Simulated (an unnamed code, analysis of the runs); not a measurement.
# Conductance against length: (CH2)2 chain with direct metal-carbon ends, between Ag (111) faces with adatoms, and longer members, part 3 of 5

Wanted: G and thermopower along the series, and a fit against length.

unnamed code; DFT PBE, plane waves, PAW; relaxation of a junction, electrodes held but for their tips (the session's first sound run).

So far, conductance of the junction (G₀): step 3 (transmission, 53 atoms, molecule alkane C2, direct …) 0.492.

**5. Relaxing the junction, 59 atoms, molecule alkane C4, direct metal-carbon ends, units 4**

This step: DFT PBE, plane waves, PAW; relaxation of a junction, electrodes held but for their tips (unnamed code).

System of this step: (CH2)4 chain with direct metal-carbon ends, between Ag (111) faces with adatoms. The cell holds 59 atoms: 47 Ag, 4 C and 8 H. Cell: a = 8.803 Å, b = 8.803 Å, c = 21.469 Å, α = 90.0°, β = 90.0°, γ = 60.0°. Electrodes: Ag (111) 3x3 face with an adatom; the apex atoms were set 7.429 Å apart; the free molecule is CCCC. Regions: lower lead, 28 atoms (28 Ag); bridge, 12 atoms (4 C and 8 H); upper lead, 19 atoms (19 Ag). The structure is stacked along c, and the current runs across the ab planes.

The bridge and the electrodes' tips relax, while 45 atoms stay at the lead's spacing, so that the ends still repeat as a lead.

input.yaml

```yaml
crystal:
  lattice:
    - [8.8034794258, 0.0, 0.0]
    - [4.4017397129, 7.6240368244, 0.0]
    - [0.0, 0.0, 21.4691718027]
  atoms:
    - { symbol: Ag, position: [0.833333333, 0.833333333, 0.0] }
    - { symbol: Ag, position: [0.833333333, 0.166666667, 0.0] }
    - { symbol: Ag, position: [0.833333333, 0.5, 0.0] }
    - { symbol: Ag, position: [0.166666667, 0.833333333, 0.0] }
    - { symbol: Ag, position: [0.166666667, 0.166666667, 0.0] }
    - { symbol: Ag, position: [0.166666667, 0.5, 0.0] }
    - { symbol: Ag, position: [0.5, 0.833333333, 0.0] }
    - { symbol: Ag, position: [0.5, 0.166666667, 0.0] }
    - { symbol: Ag, position: [0.5, 0.5, 0.0] }
    - { symbol: Ag, position: [0.944444444, 0.944444444, 0.111602051] }
    - { symbol: Ag, position: [0.944444444, 0.277777778, 0.111602051] }
    - { symbol: Ag, position: [0.944444444, 0.611111111, 0.111602051] }
    - { symbol: Ag, position: [0.277777778, 0.944444444, 0.111602051] }
    - { symbol: Ag, position: [0.277777778, 0.277777778, 0.111602051] }
    - { symbol: Ag, position: [0.277777778, 0.611111111, 0.111602051] }
    - { symbol: Ag, position: [0.611111111, 0.944444444, 0.111602051] }
    - { symbol: Ag, position: [0.611111111, 0.277777778, 0.111602051] }
    - { symbol: Ag, position: [0.611111111, 0.611111111, 0.111602051] }
    - { symbol: Ag, position: [0.055555556, 0.055555556, 0.223204103] }
    - { symbol: Ag, position: [0.055555556, 0.388888889, 0.223204103] }
    - { symbol: Ag, position: [0.055555556, 0.722222222, 0.223204103] }
    - { symbol: Ag, position: [0.388888889, 0.055555556, 0.223204103] }
    - { symbol: Ag, position: [0.388888889, 0.388888889, 0.223204103] }
    - { symbol: Ag, position: [0.388888889, 0.722222222, 0.223204103] }
    - { symbol: Ag, position: [0.722222222, 0.055555556, 0.223204103] }
    - { symbol: Ag, position: [0.722222222, 0.388888889, 0.223204103] }
    - { symbol: Ag, position: [0.722222222, 0.722222222, 0.223204103] }
    - { symbol: Ag, position: [0.5, 0.5, 0.326994011] }
    - { symbol: C, position: [0.405907046, 0.499999968, 0.418530252] }
    - { symbol: C, position: [0.531967763, 0.499999837, 0.466932608] }
    - { symbol: C, position: [0.468032157, 0.499999778, 0.533067379] }
    - { symbol: C, position: [0.594092819, 0.499999903, 0.581469713] }
    - { symbol: H, position: [0.39221146, 0.383609639, 0.423276775] }
    - { symbol: H, position: [0.275821047, 0.616390163, 0.423276879] }
    - { symbol: H, position: [0.661744898, 0.384265054, 0.459953625] }
    - { symbol: H, position: [0.54601035, 0.615734495, 0.459953647] }
    - { symbol: H, position: [0.453989793, 0.384264975, 0.540046344] }
    - { symbol: H, position: [0.33825493, 0.615734446, 0.540046355] }
    - { symbol: H, position: [0.724178833, 0.383609777, 0.576723118] }
    - { symbol: H, position: [0.607788505, 0.616390145, 0.576723077] }
    - { symbol: Ag, position: [0.5, 0.5, 0.673005989] }
    - { symbol: Ag, position: [0.277777778, 0.277777778, 0.776795897] }
    - { symbol: Ag, position: [0.277777778, 0.611111111, 0.776795897] }
    - { symbol: Ag, position: [0.277777778, 0.944444444, 0.776795897] }
    - { symbol: Ag, position: [0.611111111, 0.277777778, 0.776795897] }
    - { symbol: Ag, position: [0.611111111, 0.611111111, 0.776795897] }
    - { symbol: Ag, position: [0.611111111, 0.944444444, 0.776795897] }
    - { symbol: Ag, position: [0.944444444, 0.277777778, 0.776795897] }
    - { symbol: Ag, position: [0.944444444, 0.611111111, 0.776795897] }
    - { symbol: Ag, position: [0.944444444, 0.944444444, 0.776795897] }
    - { symbol: Ag, position: [0.388888889, 0.388888889, 0.888397949] }
    - { symbol: Ag, position: [0.388888889, 0.722222222, 0.888397949] }
    - { symbol: Ag, position: [0.388888889, 0.055555556, 0.888397949] }
    - { symbol: Ag, position: [0.722222222, 0.388888889, 0.888397949] }
    - { symbol: Ag, position: [0.722222222, 0.722222222, 0.888397949] }
    - { symbol: Ag, position: [0.722222222, 0.055555556, 0.888397949] }
    - { symbol: Ag, position: [0.055555556, 0.388888889, 0.888397949] }
    - { symbol: Ag, position: [0.055555556, 0.722222222, 0.888397949] }
    - { symbol: Ag, position: [0.055555556, 0.055555556, 0.888397949] }
kpoints:
  mp_grid: { grid: [2, 2, 1] }
scf:
  occupations: { method: fermi_dirac, width: 0.1 }
hamiltonian:
  xc: pbe
relax:
  constraints:
    - { sites: [0, 1, 2, 3, 4, 5, 6, 7, 8, 9, 10, 11, 12, 13, 14, 15, 16, 17, 18, 19, 20, 21, 22, 23, 24, 25, 26, 41, 42, 43, 44, 45, 46, 47, 48, 49, 50, 51, 52, 53, 54, 55, 56, 57, 58] }
  f_tol: 0.05
  max_steps: 35
```

On the command line:

```console
$ dft run input.yaml --threads 16 --pin off --max-ram 61440MiB --backend cuda --events-out ev --progress --plain --runs-dir out --max-vram 78GiB
```

Numbers of over 12 decimals in the logs are rounded to 6 here.

The log of the run:

```text
[...]
SCF 1 converged in 7 iterations: F = -357878.269294 eV  dr2 = 1.27e-5
[...]
relax step   1: F+E_penalty+E_count = -357878.26929420 eV  Δ(F+E_penalty+E_count) = +0.000e0 eV  max|allowed force component| = 1.210e0 eV/Å  Δτ_max = 0.0000 Å  (7 SCF iters, dr2 threshold 6.25e-5 eV, accepted)
[...]
- { symbol: H, position: [0.547090, 0.616072, 0.460538] }
    - { symbol: H, position: [0.452910, 0.383928, 0.539462] }
    - { symbol: H, position: [0.336797, 0.616364, 0.539397] }
    - { symbol: H, position: [0.725507, 0.382135, 0.579227] }
    - { symbol: H, position: [0.607896, 0.617868, 0.579097] }
[...]
- { symbol: Ag, position: [0.722222222, 0.055556, 0.888397949] }
    - { symbol: Ag, position: [0.055556, 0.388889, 0.888397949] }
    - { symbol: Ag, position: [0.055556, 0.722222, 0.888397949] }
    - { symbol: Ag, position: [0.055556, 0.055556, 0.888397949] }
[key lines of the parts left out:]
SCF converged after 5 iterations
```

It took 5.3 s on 1 × NVIDIA GB200 with 16 threads of Arm Neoverse V2, shared host; peak memory 1.5 GiB.

Step by step:

```
step  energy less that of the first step (eV)  largest force component (eV/Å)
   1                                   0.0000                          1.2104
   2                                  -0.0590                          0.8548
   3                                  -0.0798                          0.2580
   4                                  -0.0827                          0.0798
   5                                  -0.0831                          0.0421
```

The atoms that moved most (Å):

```
atom      dx      dy      dz  length
 H39   0.005  -0.011   0.054   0.055
 H34  -0.005   0.011  -0.054   0.055
 H40   0.007   0.011   0.051   0.053
 H33  -0.007  -0.011  -0.051   0.053
Ag28  -0.034  -0.005  -0.025   0.042
Ag41   0.034   0.005   0.025   0.042
 C31  -0.002   0.001   0.035   0.035
 C30   0.002  -0.001  -0.035   0.035
```

The largest force component on a free atom ends at 0.042 eV/Å, under the limit of 0.05. The apex atoms end 7.48 Å apart, and their nearest bridge atoms lie at 2.16 Å (Ag–C) and 2.16 Å (Ag–C).

**6. Transmission between the leads, 59 atoms, molecule alkane C4, direct metal-carbon ends, units 4**

This step: DFT PBE, plane waves, PAW; transmission of a junction between electrodes (unnamed code).

The transmission is computed for this geometry in the same way.

Changes to input.yaml since step 5:

```diff
@@ -33,16 +33,16 @@
     - { symbol: Ag, position: [0.722222222, 0.722222222, 0.223204103] }
-    - { symbol: Ag, position: [0.5, 0.5, 0.326994011] }
-    - { symbol: C, position: [0.405907046, 0.499999968, 0.418530252] }
-    - { symbol: C, position: [0.531967763, 0.499999837, 0.466932608] }
-    - { symbol: C, position: [0.468032157, 0.499999778, 0.533067379] }
-    - { symbol: C, position: [0.594092819, 0.499999903, 0.581469713] }
-    - { symbol: H, position: [0.39221146, 0.383609639, 0.423276775] }
-    - { symbol: H, position: [0.275821047, 0.616390163, 0.423276879] }
-    - { symbol: H, position: [0.661744898, 0.384265054, 0.459953625] }
-    - { symbol: H, position: [0.54601035, 0.615734495, 0.459953647] }
-    - { symbol: H, position: [0.453989793, 0.384264975, 0.540046344] }
-    - { symbol: H, position: [0.33825493, 0.615734446, 0.540046355] }
-    - { symbol: H, position: [0.724178833, 0.383609777, 0.576723118] }
-    - { symbol: H, position: [0.607788505, 0.616390145, 0.576723077] }
-    - { symbol: Ag, position: [0.5, 0.5, 0.673005989] }
+    - { symbol: Ag, position: [0.4964901176, 0.4993551081, 0.3258462137] }
+    - { symbol: C, position: [0.4048582867, 0.4998911739, 0.4190277876] }
+    - { symbol: C, position: [0.5322780043, 0.4999079652, 0.4653024786] }
+    - { symbol: C, position: [0.4677219957, 0.5000920348, 0.5346975214] }
+    - { symbol: C, position: [0.5951417133, 0.5001088261, 0.5809722124] }
+    - { symbol: H, position: [0.3921037982, 0.3821316945, 0.4209026715] }
+    - { symbol: H, position: [0.2744926784, 0.6178647092, 0.4207725406] }
+    - { symbol: H, position: [0.6632027751, 0.383636111, 0.4606032714] }
+    - { symbol: H, position: [0.5470895043, 0.6160716141, 0.4605376384] }
+    - { symbol: H, position: [0.4529104957, 0.3839283859, 0.5394623616] }
+    - { symbol: H, position: [0.3367972249, 0.616363889, 0.5393967286] }
+    - { symbol: H, position: [0.7255073216, 0.3821352908, 0.5792274594] }
+    - { symbol: H, position: [0.6078962018, 0.6178683055, 0.5790973285] }
+    - { symbol: Ag, position: [0.5035098824, 0.5006448919, 0.6741537863] }
     - { symbol: Ag, position: [0.277777778, 0.277777778, 0.776795897] }
@@ -66,3 +66,3 @@
 kpoints:
-  mp_grid: { grid: [2, 2, 1] }
+  mp_grid: { grid: [4, 4, 1] }
 scf:
@@ -71,6 +71,7 @@
   xc: pbe
-relax:
-  constraints:
-    - { sites: [0, 1, 2, 3, 4, 5, 6, 7, 8, 9, 10, 11, 12, 13, 14, 15, 16, 17, 18, 19, 20, 21, 22, 23, 24, 25, 26, 41, 42, 43, 44, 45, 46, 47, 48, 49, 50, 51, 52, 53, 54, 55, 56, 57, 58] }
-  f_tol: 0.05
-  max_steps: 35
+output:
+  transmission: { leads: [[50, 8]], e_range: [-0.7, 0.7], de: 0.035, kmesh: [4, 4] }
+  dos: { projected: true, e_range: [-5, 4] }
+  write_potential: true
+  write_density: true
+  volumetric_format: npy
```

The log of the run:

```text
[...]
Crystal: 59 atoms, lattice volume = 1440.969 Å³
Basis set: ecut = 420 eV, 28157 PW (Γ)
Bands: 551, of which v1, the nominal top of the filled ones, is band 459 counted from 1 (458 counted from 0)
Symmetry: 2 space group operations
[...]
k-points: 10 of 16
[...]
transmission: 270 of 270 steps passed
[...]
SCF converged after 8 iterations
[...]
--- Transmission ---
  basis      : 583 plane waves across, 27 finite elements along
  points     : 10, standing for a mesh of 4 x 4
  on the GPU : 10 of these points
[...]
filled         : 35.1 meV under the level at which it is neutral
    channels       : 7.437500e0 a spin
[...]
junction   : crystal 0 to crystal 0, 0.50 to 19.57 Å
    transmission   : 4.835866e-1 a spin
[...]
resistance     : 1.7287e-2 Ω µm² beyond half of each lead's own
```

Elapsed: 2.4 min, on 1 × NVIDIA GB200 with 16 threads; peak memory 15 GiB; 16 min of CPU time.

The conductance is 0.470 G₀. The conductance is 0.96 times that of the last run that gave one. The lead's Hamiltonian steps by 78.9 meV, which the program calls too much for a lead. The largest term of the program's error estimate is 41 %, from the steps of its leads' Hamiltonians or their offsets.

**7. Conductance and thermopower from T(E), 59 atoms**

This step: Landauer integrals over the computed T(E), interpolated linearly between its energies (analysis of the runs above).

T(E) held rigid; rough near sharp steps of T(E). Conductance at 300 K against shift of the leads' level:

```
shift of the leads' level (eV)  conductance at 300 K (G₀)
                        -0.350                      0.798
                        -0.300                      0.749
                        -0.250                      0.692
                        -0.200                      0.636
                        -0.150                      0.586
                        -0.100                      0.542
                        -0.050                      0.506
                         0.000                      0.467
                         0.050                      0.417
                         0.100                      0.375
                         0.150                      0.348
                         0.200                      0.333
                         0.250                      0.312
                         0.300                      0.304
                         0.350                      0.348
```

The thermopower is 14.1 μV/K. The Lorenz ratio is 0.97, where the Wiedemann-Franz law gives 1. These values rest on a semilocal level alignment and on the mesh across the current. Moving the level by up to 0.1 eV either way gives 11 to 16 μV/K.

**8. Relaxing the junction, 65 atoms, molecule alkane C6, direct metal-carbon ends, units 6**

This step: DFT PBE, plane waves, PAW; relaxation of a junction, electrodes held but for their tips (unnamed code).

System of this step: (CH2)6 chain with direct metal-carbon ends, between Ag (111) faces with adatoms. The cell holds 65 atoms: 47 Ag, 6 C and 12 H. Cell: a = 8.803 Å, b = 8.803 Å, c = 23.949 Å, α = 90.0°, β = 90.0°, γ = 60.0°. Electrodes: Ag (111) 3x3 face with an adatom; the apex atoms were set 9.908 Å apart; the free molecule is CCCCCC. Regions: lower lead, 28 atoms (28 Ag); bridge, 18 atoms (6 C and 12 H); upper lead, 19 atoms (19 Ag). The structure is stacked along c, and the current runs across the ab planes.

The bridge and the electrodes' tips relax, while 45 atoms stay at the lead's spacing, so that the ends still repeat as a lead.

input.yaml

```yaml
crystal:
  lattice:
    - [8.8034794258, 0.0, 0.0]
    - [4.4017397129, 7.6240368244, 0.0]
    - [0.0, 0.0, 23.9490398137]
  atoms:
    - { symbol: Ag, position: [0.833333333, 0.833333333, 0.0] }
    - { symbol: Ag, position: [0.833333333, 0.166666667, 0.0] }
    - { symbol: Ag, position: [0.833333333, 0.5, 0.0] }
    - { symbol: Ag, position: [0.166666667, 0.833333333, 0.0] }
    - { symbol: Ag, position: [0.166666667, 0.166666667, 0.0] }
    - { symbol: Ag, position: [0.166666667, 0.5, 0.0] }
    - { symbol: Ag, position: [0.5, 0.833333333, 0.0] }
    - { symbol: Ag, position: [0.5, 0.166666667, 0.0] }
    - { symbol: Ag, position: [0.5, 0.5, 0.0] }
    - { symbol: Ag, position: [0.944444444, 0.944444444, 0.100045916] }
    - { symbol: Ag, position: [0.944444444, 0.277777778, 0.100045916] }
    - { symbol: Ag, position: [0.944444444, 0.611111111, 0.100045916] }
    - { symbol: Ag, position: [0.277777778, 0.944444444, 0.100045916] }
    - { symbol: Ag, position: [0.277777778, 0.277777778, 0.100045916] }
    - { symbol: Ag, position: [0.277777778, 0.611111111, 0.100045916] }
    - { symbol: Ag, position: [0.611111111, 0.944444444, 0.100045916] }
    - { symbol: Ag, position: [0.611111111, 0.277777778, 0.100045916] }
    - { symbol: Ag, position: [0.611111111, 0.611111111, 0.100045916] }
    - { symbol: Ag, position: [0.055555556, 0.055555556, 0.200091831] }
    - { symbol: Ag, position: [0.055555556, 0.388888889, 0.200091831] }
    - { symbol: Ag, position: [0.055555556, 0.722222222, 0.200091831] }
    - { symbol: Ag, position: [0.388888889, 0.055555556, 0.200091831] }
    - { symbol: Ag, position: [0.388888889, 0.388888889, 0.200091831] }
    - { symbol: Ag, position: [0.388888889, 0.722222222, 0.200091831] }
    - { symbol: Ag, position: [0.722222222, 0.055555556, 0.200091831] }
    - { symbol: Ag, position: [0.722222222, 0.388888889, 0.200091831] }
    - { symbol: Ag, position: [0.722222222, 0.722222222, 0.200091831] }
    - { symbol: Ag, position: [0.5, 0.5, 0.293134533] }
    - { symbol: C, position: [0.393529271, 0.499999399, 0.373122262] }
    - { symbol: C, position: [0.512772155, 0.499999157, 0.419044463] }
    - { symbol: C, position: [0.439839885, 0.499999665, 0.476963097] }
    - { symbol: C, position: [0.560160775, 0.499999289, 0.523036902] }
    - { symbol: C, position: [0.487228593, 0.499999519, 0.580955528] }
    - { symbol: C, position: [0.60647123, 0.499999704, 0.626877747] }
    - { symbol: H, position: [0.379297933, 0.383609399, 0.375888069] }
    - { symbol: H, position: [0.26290788, 0.616389226, 0.375888233] }
    - { symbol: H, position: [0.527626293, 0.615747032, 0.414278806] }
    - { symbol: H, position: [0.643373848, 0.384250811, 0.414278883] }
    - { symbol: H, position: [0.424723131, 0.384256903, 0.481447924] }
    - { symbol: H, position: [0.308980932, 0.615743245, 0.481447839] }
    - { symbol: H, position: [0.691019904, 0.384255866, 0.51855213] }
    - { symbol: H, position: [0.575277218, 0.615742267, 0.518552125] }
    - { symbol: H, position: [0.472374877, 0.384251407, 0.585721189] }
    - { symbol: H, position: [0.356626726, 0.615747636, 0.585721094] }
    - { symbol: H, position: [0.737092608, 0.383609898, 0.624111911] }
    - { symbol: H, position: [0.620702609, 0.616389645, 0.624111844] }
    - { symbol: Ag, position: [0.5, 0.5, 0.706865467] }
    - { symbol: Ag, position: [0.277777778, 0.277777778, 0.799908169] }
    - { symbol: Ag, position: [0.277777778, 0.611111111, 0.799908169] }
    - { symbol: Ag, position: [0.277777778, 0.944444444, 0.799908169] }
    - { symbol: Ag, position: [0.611111111, 0.277777778, 0.799908169] }
    - { symbol: Ag, position: [0.611111111, 0.611111111, 0.799908169] }
    - { symbol: Ag, position: [0.611111111, 0.944444444, 0.799908169] }
    - { symbol: Ag, position: [0.944444444, 0.277777778, 0.799908169] }
    - { symbol: Ag, position: [0.944444444, 0.611111111, 0.799908169] }
    - { symbol: Ag, position: [0.944444444, 0.944444444, 0.799908169] }
    - { symbol: Ag, position: [0.388888889, 0.388888889, 0.899954084] }
    - { symbol: Ag, position: [0.388888889, 0.722222222, 0.899954084] }
    - { symbol: Ag, position: [0.388888889, 0.055555556, 0.899954084] }
    - { symbol: Ag, position: [0.722222222, 0.388888889, 0.899954084] }
    - { symbol: Ag, position: [0.722222222, 0.722222222, 0.899954084] }
    - { symbol: Ag, position: [0.722222222, 0.055555556, 0.899954084] }
    - { symbol: Ag, position: [0.055555556, 0.388888889, 0.899954084] }
    - { symbol: Ag, position: [0.055555556, 0.722222222, 0.899954084] }
    - { symbol: Ag, position: [0.055555556, 0.055555556, 0.899954084] }
kpoints:
  mp_grid: { grid: [2, 2, 1] }
scf:
  occupations: { method: fermi_dirac, width: 0.1 }
hamiltonian:
  xc: pbe
relax:
  constraints:
    - { sites: [0, 1, 2, 3, 4, 5, 6, 7, 8, 9, 10, 11, 12, 13, 14, 15, 16, 17, 18, 19, 20, 21, 22, 23, 24, 25, 26, 47, 48, 49, 50, 51, 52, 53, 54, 55, 56, 57, 58, 59, 60, 61, 62, 63, 64] }
  f_tol: 0.05
  max_steps: 35
```

The log of the run:

```text
[...]
SCF 1 converged in 7 iterations: F = -358444.586657 eV  dr2 = 1.58e-5
[...]
relax step   1: F+E_penalty+E_count = -358444.58665716 eV  Δ(F+E_penalty+E_count) = +0.000e0 eV  max|allowed force component| = 6.077e-1 eV/Å  Δτ_max = 0.0000 Å  (7 SCF iters, dr2 threshold 6.25e-5 eV, accepted)
[...]
- { symbol: H, position: [0.691502, 0.384196, 0.518961] }
    - { symbol: H, position: [0.575911, 0.615646, 0.518929] }
    - { symbol: H, position: [0.471125, 0.384474, 0.585794] }
    - { symbol: H, position: [0.355508, 0.615895, 0.585734] }
    - { symbol: H, position: [0.738525, 0.382243, 0.626727] }
    - { symbol: H, position: [0.621112, 0.617813, 0.626558] }
[...]
- { symbol: Ag, position: [0.722222, 0.055556, 0.899954084] }
    - { symbol: Ag, position: [0.055556, 0.388889, 0.899954084] }
    - { symbol: Ag, position: [0.055556, 0.722222, 0.899954084] }
    - { symbol: Ag, position: [0.055556, 0.055556, 0.899954084] }
[key lines of the parts left out:]
SCF converged after 3 iterations
```

It took 4.9 s on 1 × NVIDIA GB200 with 16 threads; peak memory 1.6 GiB; 15 s of CPU time.

Step by step:

```
step  energy less that of the first step (eV)  largest force component (eV/Å)
   1                                   0.0000                          0.6077
   2                                  -0.0483                          0.2967
   3                                  -0.0527                          0.1718
   4                                  -0.0541                          0.0372
   5                                  -0.0541                          0.0368
```

The atoms that moved most (Å):

```
atom      dx      dy      dz  length
 H36  -0.007   0.010  -0.063   0.064
 H45   0.007  -0.010   0.063   0.064
 H46   0.010   0.011   0.059   0.060
 H35  -0.010  -0.011  -0.059   0.060
Ag47   0.038   0.008   0.027   0.048
Ag28  -0.038  -0.008  -0.027   0.048
 C33   0.004   0.001   0.026   0.026
 C30  -0.004  -0.001  -0.026   0.026
```

The largest force component on a free atom ends at 0.037 eV/Å, under the limit of 0.05. The apex atoms end 9.96 Å apart, and their nearest bridge atoms lie at 2.14 Å (Ag–C) and 2.14 Å (Ag–C).

[end of part 3 of 5]

[Logs are printed without paths, hosts, clocks, repeated set-up lines and the standing remarks that a program may print on its own settings, such as how far it seeks lower states.]

[Hosts, paths, dates, database ids (printed as entryN), source tags and the programs' standing remarks are cut or masked in the printed files.]
